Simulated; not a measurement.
**NaCl (001) on SrNbO3(001): work function and capacitance**

How does NaCl (001) on SrNbO3(001) act as a gate dielectric or work-function layer?

Method: plane-wave DFT, PBE-D3(BJ), built-in PAW, in the first sound run; inputs show where later runs differ.

## (1) The starting structure

The cell holds 15 atoms: 3 Sr, 9 O and 3 Nb. Cell: a = 3.988 Å, b = 3.988 Å, c = 28.114 Å, α = 90.0°, β = 90.0°, γ = 90.0°. Vacuum lies along c.

## (2) The bare metal

The metal alone, strained to the film's lattice, gives the work function from which the change is counted. The dipole correction removes the false field that a one-sided slab makes across the periodic vacuum, so each face gets a flat vacuum level of its own.

The input, input.yaml:

```yaml
crystal:
  lattice:
    - [3.98808225, 0.0, 0.0]
    - [0.0, 3.98808225, 0.0]
    - [0.0, 0.0, 28.1142950595]
  atoms:
    - { symbol: Sr, position: [0.0, 0.0, 0.3201218448] }
    - { symbol: O, position: [0.5, 0.5, 0.3201218448] }
    - { symbol: Nb, position: [0.5, 0.5, 0.3920731069] }
    - { symbol: O, position: [0.0, 0.5, 0.3920731069] }
    - { symbol: O, position: [0.5, 0.0, 0.3920731069] }
    - { symbol: Sr, position: [0.0, 0.0, 0.464024369] }
    - { symbol: O, position: [0.5, 0.5, 0.464024369] }
    - { symbol: Nb, position: [0.5, 0.5, 0.535975631] }
    - { symbol: O, position: [0.0, 0.5, 0.535975631] }
    - { symbol: O, position: [0.5, 0.0, 0.535975631] }
    - { symbol: Sr, position: [0.0, 0.0, 0.6079268931] }
    - { symbol: O, position: [0.5, 0.5, 0.6079268931] }
    - { symbol: Nb, position: [0.5, 0.5, 0.6798781552] }
    - { symbol: O, position: [0.0, 0.5, 0.6798781552] }
    - { symbol: O, position: [0.5, 0.0, 0.6798781552] }
kpoints:
  mp_grid: { grid: [8, 8, 1] }
hamiltonian:
  xc: pbe
  dispersion: d3bj
scf:
  occupations: { method: fermi_dirac, width: 0.1 }
  convergence: { dr2_threshold: 1.0e-09 }
efield:
  axis: 3
  dipole_correction: true
  ramp_position: 0.97
  ramp_width: 0.06
relax:
  f_tol: 0.005
  max_steps: 90
  constraints: [{ sites: [0, 1, 2, 3, 4, 5, 6] }]
output:
  write_potential: true
  write_density: true
  volumetric_format: npy
```

Run with:

```bash
$ dft run input.yaml --threads 4 --pin off --max-ram 8192MiB --backend cpu --events-out ev --progress --plain --runs-dir out
```

Numbers of over 12 decimals in the logs are rounded to 6 here.

Output:

```text
Engine: dft, x86_64-unknown-linux-gnu
Pseudopotentials: kind: paw
Pseudopotential: Sr, paw, valence charge 10, recommended cutoff 420 eV (normal), Sr.paw
Pseudopotential: O, paw, valence charge 6, recommended cutoff 420 eV (normal), O.paw
Pseudopotential: Nb, paw, valence charge 13, recommended cutoff 420 eV (normal), Nb.paw
Functional definition: PBE
  parameter kappa = 0.804
  parameter beta = 0.066725
  exchange = pbe_x(kappa = kappa, mu = beta*pi^2/3)
  correlation = pbe_c(beta = beta)
Crystal: 15 atoms, lattice volume = 447.152 Å³
Basis set: ecut = 420 eV, 8757 PW (Γ), exchange–correlation on 54×54×384 points (8 copies of the dense FFT grid, shifted against one another)
Bands: 77, of which v1, the nominal top of the filled ones, is band 62 counted from 1 (61 counted from 0)
Symmetry: 8 space group operations
Space group: P4mm (ITA 99), of the structure as read, at distance tolerance 7.6e-5 Å
k-points: 15 of 64
Non-local potential: Sr, projectors of the file, l = 0: 3, l = 1: 2, l = 2: 2
Non-local potential: O, projectors of the file, l = 0: 2, l = 1: 2, l = 2: 1
Non-local potential: Nb, projectors of the file, l = 0: 3, l = 1: 2, l = 2: 2, l = 3: 1
PAW form: soft (Blöchl's): semilocal exchange-correlation on the pseudo side does not see the compensation charge
PAW one-centre angular grid: Sr, 110 points (default); XC on 64 Gauss nodes
PAW one-centre angular grid: O, 110 points (default); XC on 64 Gauss nodes
PAW one-centre angular grid: Nb, 590 points (default); XC on 64 Gauss nodes
Initial density: superposition of atomic densities (neutral atoms: chi_scale 0, normalization atom), corrected by the library's trained network
Initial wavefunctions: pseudopotential atomic-orbital guess
Functional: x = pbe(κ = 0.804, μ = 0.219515), c = pbe(β = 0.066725)
SCF iter   1: F=—  HF=-29417.504253 eV  |F-HF|=—  |Δ(HF+E_count)|=         —  Δρ=5.16e-3  dr2=1.90e0  ethr=1.77e-3  p=-0.091 e·Å  D=-3.67e-2 V/Å  ΔV_dip=1.03 eV  dr2_dipole=1.03e0  V_vac-E_F(+/−)=3.10/2.07 eV  ⟨swp⟩=13.9  Hψ=7401  notcnv=0
efield: sawtooth ramp at fractional position 0.9700 (set: `efield.ramp_position`, or a place that a band, a saddle search or an elastic batch's reference lends), width 0.0600; the density the first Hamiltonian is built on has a dipole p = -0.091 e·Å; the dipole correction subtracts the counter field D = -3.67e-2 V/Å, which shifts the + side's vacuum level by +1.03 eV against the − side's; the planar-averaged density in the ramp window peaks in size at 2.2e-5 e/Å³
preconditioner: auto → LDOS  [metal: Δε(μ)=0.038 eV  Ē_g=12.731 eV  σ=0.100 eV  W_gap=0.09  n_scr=70 (ndim 8)  ℏωp=16.9 eV  f_vac=0.529  D(μ)=5.13/eV (n_scr^D=12)  β→1.0]
SCF iter   2: F=—  HF=-29417.446862 eV  |F-HF|=—  |Δ(HF+E_count)|=   5.74e-2  Δρ=2.87e-3  dr2=9.59e-2  ethr=1.54e-3  p=0.026 e·Å  D=1.06e-2 V/Å  ΔV_dip=-0.30 eV  dr2_dipole=8.74e-3  V_vac-E_F(+/−)=1.94/2.24 eV  ⟨swp⟩=4.3  Hψ=1652  notcnv=0  defer=10
SCF iter   3: F=—  HF=-29417.443145 eV  |F-HF|=—  |Δ(HF+E_count)|=   3.72e-3  Δρ=1.50e-3  dr2=1.32e-2  ethr=7.80e-5  p=0.010 e·Å  D=3.89e-3 V/Å  ΔV_dip=-0.11 eV  dr2_dipole=3.99e-3  V_vac-E_F(+/−)=2.15/2.26 eV  ⟨swp⟩=3.5  Hψ=2222  notcnv=0  defer=12
SCF iter   4: F=—  HF=-29417.440909 eV  |F-HF|=—  |Δ(HF+E_count)|=   2.24e-3  Δρ=3.77e-4  dr2=8.04e-4  ethr=1.07e-5  p=0.017 e·Å  D=6.83e-3 V/Å  ΔV_dip=-0.19 eV  dr2_dipole=3.14e-4  V_vac-E_F(+/−)=2.08/2.28 eV  ⟨swp⟩=2.1  Hψ=2036  notcnv=0  defer=6
SCF iter   5: F=—  HF=-29417.440866 eV  |F-HF|=—  |Δ(HF+E_count)|=   4.26e-5  Δρ=1.23e-4  dr2=1.07e-4  ethr=6.54e-7  p=0.021 e·Å  D=8.38e-3 V/Å  ΔV_dip=-0.24 eV  dr2_dipole=9.81e-6  V_vac-E_F(+/−)=2.05/2.29 eV  ⟨swp⟩=2.3  Hψ=1810  notcnv=0  defer=6
SCF iter   6: F=—  HF=-29417.440894 eV  |F-HF|=—  |Δ(HF+E_count)|=   2.81e-5  Δρ=4.45e-5  dr2=3.36e-5  ethr=8.67e-8  p=0.023 e·Å  D=9.30e-3 V/Å  ΔV_dip=-0.26 eV  dr2_dipole=2.78e-7  V_vac-E_F(+/−)=2.04/2.30 eV  ⟨swp⟩=2.2  Hψ=1837  notcnv=0  defer=6
SCF iter   7: F=—  HF=-29417.443179 eV  |F-HF|=—  |Δ(HF+E_count)|=   2.28e-3  Δρ=3.14e-5  dr2=9.44e-6  ethr=2.73e-8  p=0.025 e·Å  D=9.95e-3 V/Å  ΔV_dip=-0.28 eV  dr2_dipole=1.56e-7  V_vac-E_F(+/−)=2.04/2.32 eV  ⟨swp⟩=2.6  Hψ=2138  notcnv=0  defer=6
SCF iter   8: F=—  HF=-29417.443923 eV  |F-HF|=—  |Δ(HF+E_count)|=   7.44e-4  Δρ=2.46e-5  dr2=3.30e-6  ethr=7.67e-9  p=0.026 e·Å  D=1.03e-2 V/Å  ΔV_dip=-0.29 eV  dr2_dipole=8.31e-9  V_vac-E_F(+/−)=2.04/2.33 eV  ⟨swp⟩=2.7  Hψ=1875  notcnv=0  defer=6
SCF iter   9: F=—  HF=-29417.443924 eV  |F-HF|=—  |Δ(HF+E_count)|=   4.13e-7  Δρ=8.87e-6  dr2=4.93e-7  ethr=2.68e-9  p=0.026 e·Å  D=1.05e-2 V/Å  ΔV_dip=-0.29 eV  dr2_dipole=1.55e-10  V_vac-E_F(+/−)=2.04/2.33 eV  ⟨swp⟩=2.3  Hψ=1857  notcnv=0  defer=6
SCF iter  10: F=—  HF=-29417.443924 eV  |F-HF|=—  |Δ(HF+E_count)|=   3.05e-7  Δρ=2.74e-6  dr2=5.12e-8  ethr=4.01e-10  p=0.026 e·Å  D=1.05e-2 V/Å  ΔV_dip=-0.30 eV  dr2_dipole=8.91e-10  V_vac-E_F(+/−)=2.04/2.33 eV  ⟨swp⟩=2.7  Hψ=1792  notcnv=0  defer=6
SCF iter  11: F=—  HF=-29417.443924 eV  |F-HF|=—  |Δ(HF+E_count)|=   2.70e-8  Δρ=1.16e-6  dr2=1.07e-8  ethr=4.16e-11  p=0.026 e·Å  D=1.05e-2 V/Å  ΔV_dip=-0.30 eV  dr2_dipole=1.79e-9  V_vac-E_F(+/−)=2.04/2.33 eV  ⟨swp⟩=2.7  Hψ=1986  notcnv=0  defer=6
SCF iter  12: F=—  HF=-29417.443924 eV  |F-HF|=—  |Δ(HF+E_count)|=   4.54e-9  Δρ=6.41e-7  dr2=4.49e-9  ethr=8.71e-12  p=0.026 e·Å  D=1.05e-2 V/Å  ΔV_dip=-0.30 eV  dr2_dipole=9.70e-10  V_vac-E_F(+/−)=2.04/2.33 eV  ⟨swp⟩=2.5  Hψ=1854  notcnv=0  defer=6
SCF iter  13: F=—  HF=-29417.443924 eV  |F-HF|=—  |Δ(HF+E_count)|=   2.90e-9  Δρ=3.41e-7  dr2=1.54e-9  ethr=3.65e-12  p=0.026 e·Å  D=1.05e-2 V/Å  ΔV_dip=-0.30 eV  dr2_dipole=4.69e-10  V_vac-E_F(+/−)=2.04/2.33 eV  ⟨swp⟩=2.3  Hψ=1620  notcnv=0  defer=6
SCF iter  14: F=-29417.443924 eV  HF=-29417.443924 eV  |F-HF|=1.93e-10  |Δ(HF+E_count)|=   1.50e-9  Δρ=8.85e-8  dr2=1.50e-10  ethr=1.00e-12  p=0.026 e·Å  D=1.05e-2 V/Å  ΔV_dip=-0.30 eV  dr2_dipole=9.65e-11  V_vac-E_F(+/−)=2.04/2.33 eV  ⟨swp⟩=9.3  Hψ=7300  notcnv=0
WARN: efield: at this solve's end the planar-averaged density reaches 1.15e-5 e/Å³ inside the ramp window [0.9344, 0.0656] (bound 1e-5 e/Å³); by the running means of the window's planes the mean density over a ramp is at most 1.14e-5 e/Å³, which is held to the bound (the quickstart, § The vacuum guard, A window that rings); the window's nearer edge stands 7.16 Å from this solve's nearest atom along the axis. Its work [...]
SCF 1 converged in 14 iterations: F = -29417.443924 eV  dr2 = 1.50e-10
[...]
relax step   5: F+E_penalty+E_count = -29417.54333049 eV  Δ(F+E_penalty+E_count) = -5.537e-6 eV  max|allowed force component| = 1.072e-2 eV/Å  Δτ_max = 0.0029 Å  (8 SCF iters, accepted)
SCF iter   1: F=—  HF=-29417.540453 eV  |F-HF|=—  |Δ(HF+E_count)|=         —  Δρ=9.81e-5  dr2=8.32e-5  ethr=7.93e-7  p=0.028 e·Å  D=1.11e-2 V/Å  ΔV_dip=-0.31 eV  dr2_dipole=5.60e-7  V_vac-E_F(+/−)=2.03/2.35 eV  ⟨swp⟩=2.0  Hψ=1971  notcnv=0  defer=10
efield: sawtooth ramp at fractional position 0.9700 (set: `efield.ramp_position`, or a place that a band, a saddle search or an elastic batch's reference lends), width 0.0600; the density the first Hamiltonian is built on has a dipole p = 0.028 e·Å; the dipole correction subtracts the counter field D = 1.11e-2 V/Å, which shifts the + side's vacuum level by -0.31 eV against the − side's; the planar-averaged density in the ramp window peaks in size at 1.1e-5 e/Å³
preconditioner: auto → LDOS  [metal: Δε(μ)=0.013 eV  Ē_g=12.759 eV  σ=0.100 eV  W_gap=0.03  n_scr=70 (ndim 8)  ℏωp=16.9 eV  f_vac=0.532  D(μ)=4.73/eV (n_scr^D=12)  β→1.0]
SCF iter   2: F=—  HF=-29417.542634 eV  |F-HF|=—  |Δ(HF+E_count)|=   2.18e-3  Δρ=6.30e-5  dr2=2.62e-5  ethr=6.77e-8  p=0.028 e·Å  D=1.14e-2 V/Å  ΔV_dip=-0.32 eV  dr2_dipole=3.85e-7  V_vac-E_F(+/−)=2.03/2.35 eV  ⟨swp⟩=2.3  Hψ=2221  notcnv=0  defer=10
SCF iter   3: F=—  HF=-29417.542631 eV  |F-HF|=—  |Δ(HF+E_count)|=   2.67e-6  Δρ=1.45e-5  dr2=1.12e-6  ethr=2.13e-8  p=0.028 e·Å  D=1.13e-2 V/Å  ΔV_dip=-0.32 eV  dr2_dipole=5.82e-8  V_vac-E_F(+/−)=2.03/2.35 eV  ⟨swp⟩=2.0  Hψ=1989  notcnv=0  defer=10
SCF iter   4: F=—  HF=-29417.543360 eV  |F-HF|=—  |Δ(HF+E_count)|=   7.29e-4  Δρ=4.34e-6  dr2=7.44e-8  ethr=9.12e-10  p=0.028 e·Å  D=1.13e-2 V/Å  ΔV_dip=-0.32 eV  dr2_dipole=1.05e-8  V_vac-E_F(+/−)=2.03/2.35 eV  ⟨swp⟩=2.1  Hψ=2007  notcnv=0  defer=10
SCF iter   5: F=—  HF=-29417.543360 eV  |F-HF|=—  |Δ(HF+E_count)|=   2.41e-8  Δρ=2.27e-6  dr2=1.91e-8  ethr=6.05e-11  p=0.028 e·Å  D=1.13e-2 V/Å  ΔV_dip=-0.32 eV  dr2_dipole=7.13e-10  V_vac-E_F(+/−)=2.03/2.35 eV  ⟨swp⟩=2.3  Hψ=1878  notcnv=0  defer=10
SCF iter   6: F=-29417.543360 eV  HF=-29417.543360 eV  |F-HF|=5.13e-10  |Δ(HF+E_count)|=   6.57e-9  Δρ=3.37e-7  dr2=5.42e-10  ethr=1.00e-12  p=0.028 e·Å  D=1.13e-2 V/Å  ΔV_dip=-0.32 eV  dr2_dipole=1.10e-10  V_vac-E_F(+/−)=2.03/2.35 eV  ⟨swp⟩=8.1  Hψ=8633  notcnv=0
WARN: efield: at this solve's end the planar-averaged density reaches 1.09e-5 e/Å³ inside the ramp window [0.9344, 0.0656] (bound 1e-5 e/Å³); the window's nearer edge stands 7.16 Å from this solve's nearest atom along the axis. Its work functions, free energy, forces, stress, dipole, levels and responses can be off, and this figure does not tell by how much. A short vacuum, a low `basis.ecutwfc` or `basis.ecutrho_ratio` and negative occupations (`scf.occupations.method`) can put density there. See the manual's quickstart, § The vacuum guard
SCF 6 converged in 6 iterations: F = -29417.543360 eV  dr2 = 5.42e-10
relax step   6: F+E_penalty+E_count = -29417.54336011 eV  Δ(F+E_penalty+E_count) = -2.962e-5 eV  max|allowed force component| = 1.540e-3 eV/Å  Δτ_max = 0.0020 Å  (6 SCF iters, accepted)
NSCF: frozen V_eff on 15 k-points
the band table was solved once a step of the walk had ended and its energy, with any forces and stress, was formed, with the checks that follow a solve (6281 applications of the Hamiltonian). They found nothing against the state; the energy, forces and stress were not computed again (output.eigenvalues in the input reference)
WARN: The output density's exchange-correlation potential varies sharply where the density is thin. Do not read a vacuum level from v_tot or v_xc, or from such a field of the output density. On a cell that repeats whose density bears no net charge and no dipole along the vacuum's axis use v_es (v_loc + v_h of the components); under efield.dipole_correction with no amplitude use v_es + v_field, which holds any externa [...]
SCF converged after 6 iterations
Free energy (F): -29417.543360 eV
Harris-Foulkes:  -29417.543360 eV  (|F-HF|=5.13e-10)
Internal energy: -29417.388102 eV  (E = F + TS)
E sigma→0 (E₀):  -29417.465731 eV
Entropy (-TS):   -0.155258 eV (-10.351 meV/atom)
Fermi energy:    4.828998 eV
Dipole field:    D = 0.011310 V/Å  (p = 0.027948 e·Å, saw-weighted, corrected)
Work function:   Φ+ = 2.0277 eV   Φ− = 2.3457 eV
Levels:          The Fermi level and band energies are counted from a zero that moves with the ramp; work functions are not
Vacuum region:   at the solve's end the planar-averaged density reaches 1.09e-5 e/Å³ inside the ramp window [0.9344, 0.0656] (bound 1e-5 e/Å³)
--- Per-component energies (eV) ---
  E_band       = -1568.257569
  E_kinetic    = 3506.624947
  E_local      = -139618.870236  (includes V_loc(G=0)·N_el)
  E_nonlocal   = 1387.274634
  E_hartree    = 67950.061912
  E_xc         = -1717.295506
  E_vxc        = -1981.026952  (∫ρ·V_xc dr)
  E_paw        = -18723.733318  (= ΣΔE_a)
  E_vpaw       = -762.084675  (= ΣTr[D̂ρ^β])
  E_aug_tail   = 0.021934  (compensation charges beyond the density's cutoff)
  E_efield     = 0.000158  (sawtooth field / dipole correction)
  E_vefield    = -0.315683  (∫n·V_field dr)
  E_ewald      = 57801.770915
  E_disp       = -3.243543  (pairwise vdW)
  E_smearing   = -0.155258  (= −TS)
  E_closure    = 0.000000  (closes the sum)
  Σ components = -29417.543360   (vs F -29417.543360, Δ=0.00e0)
--- Forces (eV/Å), atoms counted from 1 ---
  atom   1  Sr    -0.00000000     0.00000000     0.53011729
  atom   2  O      0.00000000     0.00000000    -0.23622757
  atom   3  Nb     0.00000000     0.00000000    -0.87496575
  atom   4  O      0.00000000     0.00000000     0.14855261
  atom   5  O      0.00000000     0.00000000     0.14855261
  atom   6  Sr     0.00000000     0.00000000     0.22404336
  atom   7  O     -0.00000000     0.00000000     0.05900541
  atom   8  Nb     0.00000000     0.00000000    -0.00121566
  atom   9  O      0.00000000     0.00000000     0.00150728
  atom  10  O      0.00000000     0.00000000     0.00150728
  atom  11  Sr     0.00000000     0.00000000     0.00026572
  atom  12  O     -0.00000000     0.00000000     0.00141676
  atom  13  Nb    -0.00000000     0.00000000    -0.00154040
  atom  14  O      0.00000000     0.00000000    -0.00051315
  atom  15  O     -0.00000000     0.00000000    -0.00051315
  max |Σ_I F_I| component: 7.35e-6 eV/Å
--- Band table (eV; the first three rows and the last of 15) ---
  k-point 0: bands = [... 58 lower, 0.9909, 0.9909, 3.5529, 3.7986, 3.8333, 3.8333, 4.0429, 4.6061, ... 11 higher]
  k-point 1: bands = [... 58 lower, 0.8271, 0.8789, 3.8525, 3.9854, 4.1728, 4.2133, 4.4601, 4.7273, ... 11 higher]
  k-point 2: bands = [... 58 lower, 0.6547, 0.9434, 3.9382, 4.8370, 4.9099, 4.9784, 5.1411, 5.1451, ... 11 higher]
  k-point 14: bands = [... 58 lower, 1.1839, 1.6859, 6.4101, 6.4101, 6.4933, 6.6278, 6.6278, 6.9598, ... 11 higher]
--- Relaxed structure (6 steps of the walk, 6 accepted, 0 SCFs on fresh bases) ---
  F+E_penalty+E_count = -29417.54336011 eV   max|allowed force component| = 1.540e-3 eV/Å
  atoms:
    - { symbol: Sr, position: [0.0, 0.0, 0.3201218448] }
    - { symbol: O, position: [0.5, 0.5, 0.3201218448] }
    - { symbol: Nb, position: [0.5, 0.5, 0.3920731069] }
    - { symbol: O, position: [0.0, 0.5, 0.3920731069] }
    - { symbol: O, position: [0.5, 0.0, 0.3920731069] }
    - { symbol: Sr, position: [0.0, 0.0, 0.464024369] }
    - { symbol: O, position: [0.5, 0.5, 0.464024369] }
    - { symbol: Nb, position: [0.5, 0.5, 0.536296] }
    - { symbol: O, position: [0, 0.5, 0.536116] }
    - { symbol: O, position: [0.5, 0.0, 0.536116] }
    - { symbol: Sr, position: [0, 0.0, 0.612542] }
    - { symbol: O, position: [0.5, 0.5, 0.608610] }
    - { symbol: Nb, position: [0.5, 0.5, 0.677668] }
    - { symbol: O, position: [0, 0.5, 0.679472] }
    - { symbol: O, position: [0.5, 0.0, 0.679472] }
```

Elapsed: 5.1 min, on 4 threads of AMD EPYC (Zen 3), shared host; peak memory 1.2 GiB.

This run has no spin polarisation although its electron count is odd.

Relaxation path:

```csv
step,energy less that of the first step (eV),largest force component (eV/Å)
1,0.0000,1.7682
2,-0.0788,0.6298
3,-0.0992,0.0825
4,-0.0994,0.0282
5,-0.0994,0.0107
6,-0.0994,0.0015
```

The run keeps the 8 symmetry operations that it works with, so distortions that break them were not tested.

The atoms that moved most (Å):

```csv
atom,dx,dy,dz,length
Sr11,0.000,0.000,0.130,0.130
Nb13,0.000,0.000,-0.062,0.062
O12,0.000,0.000,0.019,0.019
O14,0.000,0.000,-0.011,0.011
O15,0.000,0.000,-0.011,0.011
Nb8,0.000,0.000,0.009,0.009
```

This step gave:

```yaml
energy_at_zero_smearing: -29417.4657 eV
work_function_upper_face: 2.028 eV
work_function_lower_face: 2.346 eV
dipole_along_the_normal: 0.02795 e·Å
step_between_the_vacuum_levels: -0.3180 eV
```

Running mean over 4.046 and then 2.82 Å of the planar mean; the ramp of the sawtooth is left out. Electron's electrostatic potential energy less the Fermi level against z:

z (Å), electron's electrostatic potential energy less the Fermi level (eV) and a bar from the least value:
```
        4        2.2 ##############################
        5        2.0 #############################
        6        0.8 ###########################
        7       -1.4 #####################
        8       -4.3 ##############
        9       -7.2 #######
       10       -9.3 ##
       11      -10.2 
       12      -10.3 
       13      -10.2 
       14      -10.0 #
       15      -10.0 #
       16      -10.1 
       17      -10.1 
       18       -9.4 ##
       19       -7.3 #######
       20       -4.4 ##############
       21       -1.2 ######################
       22        0.9 ###########################
       23        1.9 #############################
       24        2.0 #############################
       25        2.0 #############################
```

The relaxation took 6 steps and lowered the energy by 0.099 eV; the largest force on the free atoms ends at 0.0015 eV/Å.

The work function of the upper face is 2.03 eV.

(Part 1 of 7 ends here.)

[Logs are printed without paths, hosts, clocks, repeated set-up lines and the standing remarks that a program may print on its own settings, such as how far it seeks lower states.]

[Hosts, paths, dates, database ids (printed as entryN), source tags and the programs' standing remarks are cut or masked in the printed files.]

[Maps of the electrostatic potential energy from the program leave out the sawtooth potential of an applied field or a dipole correction, so their vacuum need not be flat; planar profiles and work functions include it.]
